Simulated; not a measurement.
# 1T-SnF2 monolayer in a perpendicular field

Wanted: the out-of-plane response of the 1T-SnF2 monolayer. A positive field points along +c.

Program: an electronic-structure code. Level of theory: plane-wave DFT, RPBE-D3(BJ), built-in PAW, in the first sound run; inputs show where later runs differ. Results are calculated unless marked as measured.

### 1. The structure

The cell holds 3 atoms: 2 F and 1 Sn. Cell: a = 2.659 Å, b = 2.659 Å, c = 20.275 Å, α = 90.0°, β = 90.0°, γ = 120.0°. Vacuum lies along c.

### 2. Relaxation

The starting cell is a guess, so the in-plane lattice and the atoms are relaxed first, with the slab cut off from its images along the normal. The program lengthens the vector along the normal by itself, so c and the volume that it reports differ from the typed ones.

Contents of input.yaml:

```yaml
crystal:
  lattice:
    - [2.658653, 0.0, 0.0]
    - [-1.3293265, 2.3024610378, 0.0]
    - [0.0, 0.0, 20.2749637288]
  atoms:
    - { symbol: F, position: [0.6666666667, 0.3333333333, 0.4438972183] }
    - { symbol: Sn, position: [0.0, 0.0, 0.5] }
    - { symbol: F, position: [0.3333333333, 0.6666666667, 0.5561027817] }
  periodic: [true, true, false]
kpoints:
  mp_grid: { grid: [12, 12, 1] }
hamiltonian:
  xc: rpbe
  dispersion: d3bj
scf:
  occupations: { method: fermi_dirac, width: 0.05 }
  convergence: { dr2_threshold: 1.0e-09 }
relax:
  f_tol: 0.004
  max_steps: 90
  cell: {}
output:
  write_potential: true
  write_density: true
  volumetric_format: npy
```

Started as:

```console
$ dft run input.yaml --threads 2 --pin off --max-ram 3072MiB --backend cpu --events-out ev --progress --plain --runs-dir out
```

Numbers of over 12 decimals in the logs are rounded to 6 here.

What it wrote:

```text
Warning: crystal.periodic: the lattice vector that does not repeat stood 0.000° off the slab's normal, 20.275 Å along it as the deck builds it. The run solves the slab on a vector along the normal, 28.350 Å long, with every atom where it was (on the deck's vector they left 18.00 Å outside them, and the widest stretch free of ions among them is 1.14 Å). A fractional position that the run reports is one of the run's ce [...]
Warning: relax.cell: scf.convergence.dr2_threshold = 1e-9 eV is looser than the 1.99104382658e-10 eV advised for a relaxation that steers and ends on the stress (1e-10 eV for each atom of the cell: 3, times the square of relax.cell.stress_2d_tol = 0.05 N/m over 12.3 Å (the atoms' height at the walk's start and 5 Å past either face), 4.073e-2 GPa, over a crystal's default 0.05). What an SCF threshold leaves in a stress goes as its square root, and in the free energy as the threshold itself, and one threshold admits the most on a small cell: [figures from the program's tests cut] Set scf.convergence.dr2_threshold to 1.99104382658e-10 eV or tighter. [rest of the remark cut]
crystal.periodic: the lattice vector that does not repeat stood 0.000° off the slab's normal, 20.275 Å along it as the deck builds it. The run solves the slab on a vector along the normal, 28.350 Å long, with every atom where it was (on the deck's vector they left 18.00 Å outside them, and the widest stretch free of ions among them is 1.14 Å). A fractional position that the run reports is one of the run's cell, which [...]
Engine: dft, aarch64-unknown-linux-gnu
Pseudopotentials: kind: paw
Pseudopotential: F, paw, valence charge 7, recommended cutoff 420 eV (normal), F.paw
Pseudopotential: Sn, paw, valence charge 14, recommended cutoff 420 eV (normal), Sn.paw
Functional definition: RPBE
  parameter kappa = 0.804
  parameter beta = 0.066725
  exchange = rpbe_x(kappa = kappa, mu = beta*pi^2/3)
  correlation = pbe_c(beta = beta)
Crystal: 3 atoms, lattice volume = 173.543 Å³
Basis set: ecut = 420 eV, 3461 PW (Γ), exchange–correlation on 36×36×384 points (8 copies of the dense FFT grid, shifted against one another)
Bands: 18, of which v1, the nominal top of the filled ones, is band 14 counted from 1 (13 counted from 0)
Symmetry: 12 space group operations
Space group: P-3m1 (ITA 164), of the structure as read, at distance tolerance 5.6e-5 Å
k-points: 19 of 144
Non-local potential: F, projectors of the file, l = 0: 2, l = 1: 2, l = 2: 1
Non-local potential: Sn, projectors of the file, l = 0: 2, l = 1: 2, l = 2: 2, l = 3: 2
PAW form: soft (Blöchl's): semilocal exchange-correlation on the pseudo side does not see the compensation charge
PAW frozen core: F, regenerated for the run's functional, and the local potential with it (the file was generated under x = pbe(κ = 0.804, μ = 0.219515), c = pbe(β = 0.066725))
PAW frozen core: Sn, regenerated for the run's functional, and the local potential with it (the file was generated under x = pbe(κ = 0.804, μ = 0.219515), c = pbe(β = 0.066725))
PAW one-centre angular grid: F, 110 points (default); XC on 64 Gauss nodes
PAW one-centre angular grid: Sn, 590 points (default); XC on 64 Gauss nodes
Initial density: superposition of atomic densities (neutral atoms: chi_scale 0, normalization atom), corrected by the library's trained network
Initial wavefunctions: pseudopotential atomic-orbital guess
Functional: x = rpbe, c = pbe(β = 0.066725)
SCF iter   1: F=—  HF=-7645.142388 eV  |F-HF|=—  |Δ(HF+E_count)|=         —  Δρ=8.84e-3  dr2=1.05e0  ethr=1.77e-3  ⟨swp⟩=14.7  Hψ=3724  notcnv=0
preconditioner: auto → LDOS  [insulator: Δε(μ)=0.130 eV  Ē_g=21.872 eV  σ=0.050 eV  W_gap=0.57  n_scr=18 (ndim 8)  ℏωp=14.9 eV  f_vac=0.819  D(μ)=0.82/eV (n_scr^D=8)  ε∞_Penn≈1.5  β→1.0]
SCF iter   2: F=—  HF=-7645.081672 eV  |F-HF|=—  |Δ(HF+E_count)|=   6.07e-2  Δρ=6.27e-3  dr2=4.46e-2  ethr=1.77e-3  ⟨swp⟩=5.7  Hψ=1071  notcnv=0  defer=1
SCF iter   3: F=—  HF=-7645.071153 eV  |F-HF|=—  |Δ(HF+E_count)|=   1.05e-2  Δρ=2.07e-3  dr2=6.88e-3  ethr=1.59e-4  ⟨swp⟩=6.1  Hψ=1503  notcnv=0  defer=1
SCF iter   4: F=—  HF=-7645.068936 eV  |F-HF|=—  |Δ(HF+E_count)|=   2.22e-3  Δρ=6.96e-4  dr2=1.08e-3  ethr=2.46e-5  ⟨swp⟩=4.9  Hψ=1003  notcnv=0  defer=1
SCF iter   5: F=—  HF=-7645.068661 eV  |F-HF|=—  |Δ(HF+E_count)|=   2.76e-4  Δρ=1.78e-4  dr2=2.74e-4  ethr=3.85e-6  ⟨swp⟩=3.9  Hψ=839  notcnv=0  defer=1
SCF iter   6: F=—  HF=-7645.068791 eV  |F-HF|=—  |Δ(HF+E_count)|=   1.30e-4  Δρ=1.01e-4  dr2=9.14e-5  ethr=9.80e-7  ⟨swp⟩=3.8  Hψ=802  notcnv=0  defer=1
SCF iter   7: F=—  HF=-7645.068914 eV  |F-HF|=—  |Δ(HF+E_count)|=   1.23e-4  Δρ=1.51e-5  dr2=5.09e-7  ethr=3.26e-7  ⟨swp⟩=4.7  Hψ=903  notcnv=0  defer=1
SCF iter   8: F=—  HF=-7645.068918 eV  |F-HF|=—  |Δ(HF+E_count)|=   3.94e-6  Δρ=4.37e-6  dr2=5.53e-8  ethr=1.82e-9  ⟨swp⟩=4.4  Hψ=1085  notcnv=0  defer=1
SCF iter   9: F=—  HF=-7645.068918 eV  |F-HF|=—  |Δ(HF+E_count)|=   7.12e-8  Δρ=1.19e-6  dr2=3.42e-8  ethr=1.97e-10  ⟨swp⟩=3.8  Hψ=736  notcnv=0  defer=1
SCF iter  10: F=—  HF=-7645.068918 eV  |F-HF|=—  |Δ(HF+E_count)|=   2.57e-8  Δρ=3.79e-7  dr2=1.45e-9  ethr=1.22e-10  ⟨swp⟩=2.8  Hψ=501  notcnv=0  defer=1
SCF iter  11: F=-7645.068918 eV  HF=-7645.068918 eV  |F-HF|=7.82e-11  |Δ(HF+E_count)|=   2.61e-9  Δρ=2.49e-7  dr2=1.19e-10  ethr=3.57e-12  ⟨swp⟩=14.5  Hψ=3012  notcnv=0
SCF 1 converged in 11 iterations: F = -7645.068918 eV  dr2 = 1.19e-10
  greatest PAW one-centre occupation: 0.999 electrons in one spin orbital (limit 2), on the Sn atom at site 1 (counted from 0), in its partial waves of l = 2
relax step   1: F+E_penalty+E_count = -7645.06891782 eV  Δ(F+E_penalty+E_count) = +0.000e0 eV  max|allowed force component| = 1.602e1 eV/Å  Δτ_max = 0.0000 Å  P = +90.284 N/m  Ω = 173.543 Å³  fix = [c, alpha, beta]  reactions: c +0.000 N/m  (11 SCF iters, accepted)
Crystal: 3 atoms, lattice volume = 179.608 Å³
Basis set: ecut = 420 eV, 3545 PW (Γ), exchange–correlation on 36×36×384 points (8 copies of the dense FFT grid, shifted against one another)
Initial density: handed on by an earlier stage of this run
Initial wavefunctions: those handed on with the density
iter 1 solved again at ethr=1.65e-3 eV; its pass at ethr=3.10e-3 eV (dr2=4.62e-1 eV) is discarded
SCF iter   1: F=—  HF=-7650.926275 eV  |F-HF|=—  |Δ(HF+E_count)|=         —  Δρ=1.87e-2  dr2=4.64e-1  ethr=1.65e-3  ⟨swp⟩=1.6  Hψ=3456  notcnv=0
preconditioner: auto → LDOS  [insulator: Δε(μ)=0.269 eV  Ē_g=21.265 eV  σ=0.050 eV  W_gap=0.86  n_scr=18 (ndim 8)  ℏωp=14.7 eV  f_vac=0.804  D(μ)=0.40/eV (n_scr^D=4)  ε∞_Penn≈1.5  β→1.0]
[...]
relax step  15: F+E_penalty+E_count = -7655.50661510 eV  Δ(F+E_penalty+E_count) = -4.150e-2 eV  max|allowed force component| = 4.944e-2 eV/Å  Δτ_max = 0.0928 Å  P = +0.335 N/m  Ω = 322.643 Å³  energy of the carried Pulay correction = -3.249e-2 eV  fix = [c, alpha, beta]  reactions: c +0.000 N/m  (8 SCF iters, accepted)
relax step  16: F+E_penalty+E_count = -7655.50044256 eV  Δ(F+E_penalty+E_count) = +6.173e-3 eV  max|allowed force component| = 5.658e-3 eV/Å  Δτ_max = 0.0527 Å  P = -0.223 N/m  Ω = 331.994 Å³  energy of the carried Pulay correction = -4.223e-2 eV  fix = [c, alpha, beta]  reactions: c -0.000 N/m  (8 SCF iters, accepted)
relax step  17: F+E_penalty+E_count = -7655.50406960 eV  Δ(F+E_penalty+E_count) = -3.627e-3 eV  max|allowed force component| = 4.338e-3 eV/Å  Δτ_max = 0.0128 Å  P = +0.012 N/m  Ω = 329.204 Å³  energy of the carried Pulay correction = -3.937e-2 eV  fix = [c, alpha, beta]  reactions: c +0.000 N/m  (7 SCF iters, accepted)
relax step  18: F+E_penalty+E_count = -7655.50413424 eV  Δ(F+E_penalty+E_count) = -6.463e-5 eV  max|allowed force component| = 9.160e-4 eV/Å  Δτ_max = 0.0010 Å  P = +0.003 N/m  Ω = 329.145 Å³  energy of the carried Pulay correction = -3.931e-2 eV  fix = [c, alpha, beta]  reactions: c +0.000 N/m  (5 SCF iters, accepted)
relax step  19: F+E_penalty+E_count = -7655.56867831 eV  Δ(F+E_penalty+E_count) = -6.454e-2 eV  max|allowed force component| = 4.547e-3 eV/Å  Δτ_max = 0.0000 Å  P = +0.817 N/m  Ω = 329.145 Å³  fix = [c, alpha, beta]  reactions: c +0.000 N/m  stress off target by 8.17e-1 N/m on what of the cell is left free  SCF on the basis re-selected at this cell (its energy is not comparable with the rows above)  (8 SCF iters)
relax step  20: F+E_penalty+E_count = -7655.57648926 eV  Δ(F+E_penalty+E_count) = -7.811e-3 eV  max|allowed force component| = 2.794e-3 eV/Å  Δτ_max = 0.0371 Å  P = +0.424 N/m  Ω = 337.392 Å³  energy of the carried Pulay correction = -3.763e-3 eV  fix = [c, alpha, beta]  reactions: c +0.000 N/m  (8 SCF iters, accepted)
relax step  21: F+E_penalty+E_count = -7655.57511136 eV  Δ(F+E_penalty+E_count) = +1.378e-3 eV  max|allowed force component| = 4.207e-4 eV/Å  Δτ_max = 0.0414 Å  P = -0.049 N/m  Ω = 346.692 Å³  energy of the carried Pulay correction = -9.159e-3 eV  fix = [c, alpha, beta]  reactions: c -0.000 N/m  (8 SCF iters, accepted)
Basis set: ecut = 420 eV, 6803 PW (Γ), exchange–correlation on 54×54×384 points (8 copies of the dense FFT grid, shifted against one another)
iter 1 solved again at ethr=1.99e-7 eV; its pass at ethr=3.10e-3 eV (dr2=5.57e-5 eV) is discarded
SCF iter   1: F=—  HF=-7655.584846 eV  |F-HF|=—  |Δ(HF+E_count)|=         —  Δρ=2.31e-4  dr2=2.70e-5  ethr=1.99e-7  ⟨swp⟩=4.7  Hψ=3649  notcnv=0
preconditioner: auto → none  [insulator: Δε(μ)=2.409 eV  Ē_g=18.021 eV  σ=0.050 eV  W_gap=1.00  n_scr=16 (ndim 8)  ℏωp=10.6 eV  f_vac=0.825  D(μ)=0.00/eV (n_scr^D=0)  ε∞_Penn≈1.3]
SCF iter   2: F=—  HF=-7655.585372 eV  |F-HF|=—  |Δ(HF+E_count)|=   5.26e-4  Δρ=1.02e-4  dr2=1.26e-5  ethr=9.65e-8  ⟨swp⟩=2.2  Hψ=630  notcnv=0
SCF iter   3: F=—  HF=-7655.585521 eV  |F-HF|=—  |Δ(HF+E_count)|=   1.49e-4  Δρ=6.36e-5  dr2=3.53e-6  ethr=4.49e-8  ⟨swp⟩=3.1  Hψ=580  notcnv=0
SCF iter   4: F=—  HF=-7655.585598 eV  |F-HF|=—  |Δ(HF+E_count)|=   7.72e-5  Δρ=5.63e-6  dr2=3.08e-8  ethr=1.26e-8  ⟨swp⟩=2.5  Hψ=651  notcnv=0
SCF iter   5: F=—  HF=-7655.585660 eV  |F-HF|=—  |Δ(HF+E_count)|=   6.15e-5  Δρ=6.59e-7  dr2=1.53e-9  ethr=1.10e-10  ⟨swp⟩=3.2  Hψ=758  notcnv=0
SCF iter   6: F=-7655.585660 eV  HF=-7655.585660 eV  |F-HF|=5.63e-10  |Δ(HF+E_count)|=   3.16e-8  Δρ=3.04e-7  dr2=1.09e-10  ethr=3.57e-12  ⟨swp⟩=16.1  Hψ=2821  notcnv=0
SCF 22 converged in 6 iterations: F = -7655.585660 eV  dr2 = 1.09e-10
relax step  22: F+E_penalty+E_count = -7655.58565986 eV  Δ(F+E_penalty+E_count) = -1.055e-2 eV  max|allowed force component| = 1.544e-3 eV/Å  Δτ_max = 0.0000 Å  P = +0.031 N/m  Ω = 346.692 Å³  fix = [c, alpha, beta]  reactions: c +0.000 N/m  stress off target by 3.09e-2 N/m on what of the cell is left free  SCF on the basis re-selected at this cell (its energy is not comparable with the rows above)  (6 SCF iters)
basis re-selected at this cell: Δ(F+E_penalty+E_count) = -1.055e-2 eV, ΔP = +0.080 N/m vs the last step (what re-selecting the basis moved, of the pressure what is left beyond the Pulay correction that the steps carried, after the strain that the cell walked since its last selection, with what the two solves' SCF thresholds leave and, on support functions, any second-order correction that the steps lacked; it is no measure of the basis error at this ecutwfc). The dense FFT grid was sized anew with the basis: this SCF ran on 27×27×192 points, the steps before it on 25×25×192, so part of this shift can come from that change (see relax.cell in the input reference). [rest of the remark cut]
WARN: The output density's exchange-correlation potential varies sharply where the density is thin. Do not read a vacuum level from v_tot or v_xc, or from such a field of the output density. On a cell that repeats whose density bears no net charge and no dipole along the vacuum's axis use v_es (v_loc + v_h of the components); under efield.dipole_correction with no amplitude use v_es + v_field, which holds any externa [...]
SCF converged after 6 iterations
Free energy (F): -7655.585660 eV
Harris-Foulkes:  -7655.585660 eV  (|F-HF|=5.63e-10)
Internal energy: -7655.585660 eV  (E = F + TS)
E sigma→0 (E₀):  -7655.585660 eV
Fermi energy:    -4.913711 eV
--- Per-component energies (eV) ---
  E_band       = -519.839119
  E_kinetic    = 597.367375
  E_local      = -37247.003014  (includes V_loc(G=0)·N_el)
  E_nonlocal   = 110.446890
  E_hartree    = 18397.980176
  E_xc         = -545.680287
  E_vxc        = -301.627983  (∫ρ·V_xc dr)
  E_paw        = -4541.469787  (= ΣΔE_a)
  E_vpaw       = -474.986481  (= ΣTr[D̂ρ^β])
  E_aug_tail   = 0.004125  (compensation charges beyond the density's cutoff)
  E_ewald      = 15573.967023
  E_disp       = -1.178820  (pairwise vdW)
  E_core_change = -0.019341  (= ΣΔE_core)
  E_smearing   = -0.000000  (= −TS)
  E_closure    = 0.000000  (closes the sum)
  Σ components = -7655.585660   (vs F -7655.585660, Δ=0.00e0)
--- Forces (eV/Å), atoms counted from 1 ---
  atom   1  F      0.00000000    -0.00000000     0.00154396
  atom   2  Sn     0.00000000    -0.00000000     0.00000000
  atom   3  F      0.00000000     0.00000000    -0.00154396
  max |Σ_I F_I| component: 2.59e-31 eV/Å
--- 2D stress c σ (N/m, compression-positive) ---
        0.030927      -0.000000      -0.000000
        0.000000       0.030927      -0.000000
       -0.000000      -0.000000       0.000000
  P = ½ c Tr σ = 0.0309 N/m
--- Band table (eV; the first three rows and the last of 19) ---
  k-point 0: bands = [... 10 lower, -9.7996, -9.7996, -9.3592, -8.1328, -3.7453, -0.4722 (-0.4736°), -0.1362, 0.4669]
  k-point 1: bands = [... 10 lower, -9.7673, -9.7174, -9.3385, -7.9917, -3.6127, -0.4429 (-0.4437°), -0.0400, 0.2803]
  k-point 2: bands = [... 10 lower, -9.7753, -9.6462, -9.3124, -7.6406, -3.2566, -0.6800 (-0.6800°), 0.1093, 0.2461]
  k-point 18: bands = [... 10 lower, -10.2254, -9.3570, -9.3570, -6.1542, -1.2222, -1.2222, -1.2009, 3.2218]
  ° read free of the cell's end (the report's vacuum.weakly_bound_levels)
--- Relaxed structure (18 steps of the walk, 18 accepted, 4 SCFs on fresh bases) ---
  F+E_penalty+E_count = -7655.58565986 eV   max|allowed force component| = 1.544e-3 eV/Å   (the final SCF, on the basis selected at the relaxed cell)
  cell:  # Å, volume = 346.6919 Å³
    - [3.757773, 0, 0]
    - [-1.878887, 3.254327, 0]
    - [0, 0, 28.349927]
  atoms:
    - { symbol: F, position: [0.666667, 0.333333, 0.319103] }
    - { symbol: Sn, position: [0, 0, 0.357584] }
    - { symbol: F, position: [0.333333, 0.666667, 0.396065] }
```

Wall time 4.2 min (2 threads of Arm Neoverse N1, shared host); peak memory 0.56 GiB.

Relaxation path:

```tsv
step	energy less that of the first step (eV)	largest force component (eV/Å)	volume (Å³)
1	0.0000	16.0198	173.54
2	-5.7133	8.6834	179.61
3	-8.2481	2.9426	183.55
4	-9.1392	1.1452	201.51
5	-9.4669	0.2288	220.24
6	-9.4948	0.0171	230.54
7	-9.4962	0.0033	229.36
8*	-9.8281	0.0094	229.36
9	-10.0402	0.1125	249.75
10	-10.1482	0.0917	270.46
11	-10.1536	0.0655	288.32
12	-10.1604	0.0037	284.71
13*	-10.3292	0.0027	284.71
14	-10.3962	0.0122	300.02
15	-10.4377	0.0494	322.64
16	-10.4315	0.0057	331.99
17	-10.4352	0.0043	329.20
18	-10.4352	0.0009	329.15
19*	-10.4998	0.0045	329.15
20	-10.5076	0.0028	337.39
21	-10.5062	0.0004	346.69
22*	-10.5167	0.0015	346.69
```

Relaxation steps marked * repeat the geometry before them on a plane-wave basis chosen anew for their cell, so energy and pressure can jump there.

Forces are held to the 12 operations that the run works with; a distortion that breaks them can't arise in this run.

```tsv
cell as run	before	after	change
a (Å)	2.659	3.758	+41.3 %
b (Å)	2.659	3.758	+41.3 %
```

The atoms that moved most (Å, along periodic axes as changes of fractional coordinates times the final cell, across vacuum about the mean position):

```tsv
atom	dx	dy	dz	length
F3	0.000	0.000	-0.047	0.047
F1	0.000	0.000	0.047	0.047
```

Final coordinates:

```xyz
3
Lattice="3.7578 0.0000 0.0000 -1.8789 3.2543 0.0000 0.0000 0.0000 28.3499" Properties=species:S:1:pos:R:3
F     1.8789    1.0848    9.0466
Sn    0.0000    0.0000   10.1375
F     0.0000    2.1696   11.2284
```

Numbers from this step:

* gap on the k-mesh: 2.409 eV

The lattice constant a goes from 2.659 to 3.758 Å.

[end of part 1 of 3]

[Logs are printed without paths, hosts, clocks, repeated set-up lines and the standing remarks that a program may print on its own settings, such as how far it seeks lower states.]

[Hosts, paths, dates, database ids (printed as entryN), source tags and the programs' standing remarks are cut or masked in the printed files.]

[Maps of the electrostatic potential energy from the program leave out the sawtooth potential of an applied field or a dipole correction, so their vacuum need not be flat; planar profiles and work functions include it.]
